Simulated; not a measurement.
Entries from a set of simulations; values are calculated unless marked as measured. Some values are withheld and marked by numbers in brackets.

```
Ni wire along [100], 24 atoms a period: bands along the axis
1.0
    15.60000    0.00000    0.00000
     0.00000   15.60000    0.00000
     0.00000    0.00000    3.35917
Ni
24
Direct
  0.22145 0.44575 0.00000
  0.33076 0.33076 0.00000
  0.32879 0.55932 0.00000
  0.44575 0.22145 0.00000
  0.44318 0.44318 0.00000
  0.44068 0.67121 0.00000
  0.55932 0.32879 0.00000
  0.55682 0.55682 0.00000
  0.55425 0.77855 0.00000
  0.67121 0.44068 0.00000
  0.66924 0.66924 0.00000
  0.77855 0.55425 0.00000
  0.22145 0.55425 0.50000
  0.32879 0.44068 0.50000
  0.33076 0.66924 0.50000
  0.44068 0.32879 0.50000
  0.44318 0.55682 0.50000
  0.44575 0.77855 0.50000
  0.55425 0.22145 0.50000
  0.55682 0.44318 0.50000
  0.55932 0.67121 0.50000
  0.66924 0.33076 0.50000
  0.67121 0.55932 0.50000
  0.77855 0.44575 0.50000
# method: DFT PBE, plane waves, PAW; relaxation of a wire's period; PAW set soft_1 (and 1 further level or step)
# program: unnamed code
# settings of one run: cutoff 420 eV, 1×1×23 k-mesh, Fermi-Dirac occupations, smearing width 0.05 eV, collinear spin, PAW set soft 1, starting moments on Ni, summing to 19.2 μB
# cost: 2 runs, 29 min in all on 4 threads of Intel Xeon Platinum 8259CL at 2.50GHz (Skylake/Cascade Lake), shared host (the runs of this entry)
# notes: The run is spin-polarised, with a total moment of 17.38 μB a cell (absolute 19.45). Values taken over the cell’s volume include its vacuum. No search over magnetic orders was made; another may lie lower.
# cell length, PBE: 3.359 Å
# absolute moment, PBE: 19.6 μB
# ballistic conductance by band crossings, a lower bound, PBE: [1]
```

**Question.** What are the withheld values?

[1] ballistic conductance by band crossings, a lower bound, PBE (Ni wire along [100], 24 atoms a period): 16 G₀. Under PBE the cell's length is 3.36 Å, the absolute moment is 19.55 μB a cell, and the bands cross the Fermi level 32 times between Γ and Z, which gives a perfect wire at least 16 G₀ (opposite crossings within one step of the path cancel in such a count).

[Logs are printed without paths, hosts, clocks, repeated set-up lines and the standing remarks that a program may print on its own settings, such as how far it seeks lower states.]

[Hosts, paths, dates, database ids (printed as entryN), source tags and the programs' standing remarks are cut or masked in the printed files.]
